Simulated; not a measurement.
# Ba2C (model cell, started as cuprite), mode at q = (0, 0, -0.5) of 117.7i cm⁻¹, pattern of space group no. 67: energy from the parent against largest atomic shift, fitted and tested on a withheld row

System: Ba2C (model cell, started as cuprite), mode at q = (0, 0, -0.5) of 117.7i cm⁻¹, pattern of space group no. 67, 4 C and 8 Ba in the cell. Cell as run: a = 6.182, b = 6.182, c = 12.364 Å, angles 90.0, 90.0, 90.0°, 12 atoms. From the study “What Ba2C (model cell, started as cuprite) distorts into”.

Method: DFT PBEsol, scalar-relativistic, plane waves, PAW. Settings shared by all rows: cutoff 420 eV, Methfessel-Paxton occupations, smearing width 0.2 eV. Each path keeps the symmetry of its pattern, so a lower phase may lie along a pattern not tried. Spin-orbit coupling is left out, which can matter for the heavy elements here. The starting cell was built on a prototype and not taken from a measurement, so the phase need not exist.

Results; the value marked ? is withheld:

```
largest atomic shift (Å)  energy from the parent (meV/atom)
                       0                               0.00
                    0.04                              -0.27
                    0.08                              -1.03
                    0.14                              -2.58
                    0.22                              -3.66
                    0.32                                  ?
                    0.45                              15.92
```

**Question.** Fit the rows given and predict the energy from the parent at largest atomic shift = 0.32 Å.

**Law.** Measured from the parent, where it is zero, the energy is expanded in even powers of the amplitude, as for a mode whose two signs are alike. In symbols, E = c2 u² + c4 u⁴ + c6 u⁶, with energy from the parent in meV/atom.

**Fit.** Least squares on 5 rows gives c2 = -174.8, c4 = 2299.85 and c6 = -5177.31.

```csv
largest atomic shift (Å),computed,fit,computed − fit
0.04,-0.27,-0.274,0.004
0.08,-1.03,-1.026,-0.004
0.14,-2.58,-2.582,0.002
0.22,-3.66,-3.660,0.000
0.45,15.92,15.920,0.000
```

The quadratic term is negative, so the parent is unstable along this mode; the fit's minimum lies at u = 0.212 Å, 3.68 meV/atom down.

**Prediction.** At largest atomic shift = 0.32 Å the law predicts 0.657 meV/atom. The computed value is -0.02 meV/atom, 0.677 below the prediction. The row lies between fitted rows, so this is an interpolation. The miss is 260 times the rms residual of the fit, 0.003.

So the prediction fails: the law follows the fitted rows but not this one.

Wall times in the study that this comes from, which may hold more runs than are used here (PBEsol, Ba2C, cutoff 420 eV), all on 8 threads of Arm Neoverse V2, shared host:

| run | atoms | k-mesh | q-mesh | runs | wall time |
| --- | --- | --- | --- | --- | --- |
| SCF | 6 | 4×4×4 | – | 1 | 0.72 s |
| cell relaxation | 6 | 6×6×6 | – | 3 | 2.9 to 8.2 s each |
| DFPT phonons | 6 | 6×6×6 | – | 1 | 26 s |
| DFPT phonons | 6 | 6×6×6 | 2×2×2 | 1 | 2 min |
| SCF | 12 | 6×6×4 | – | 39 | 6 to 13 s each |
| cell relaxation | 12 | 6×6×4 | – | 4 | 2.5 to 7 min each |
| cell relaxation | 3 | 10×10×10 | – | 2 | 1.8 to 1.9 s each |
| DFPT phonons | 3 | 10×10×10 | – | 2 | 6.3 to 6.6 s each |
| cell relaxation | 6 | 8×8×6 | – | 1 | 14 s |
| DFPT phonons | 6 | 8×8×6 | – | 1 | 2.5 min |

[Logs are printed without paths, hosts, clocks, repeated set-up lines and the standing remarks that a program may print on its own settings, such as how far it seeks lower states.]

[Hosts, paths, dates, database ids (printed as entryN), source tags and the programs' standing remarks are cut or masked in the printed files.]
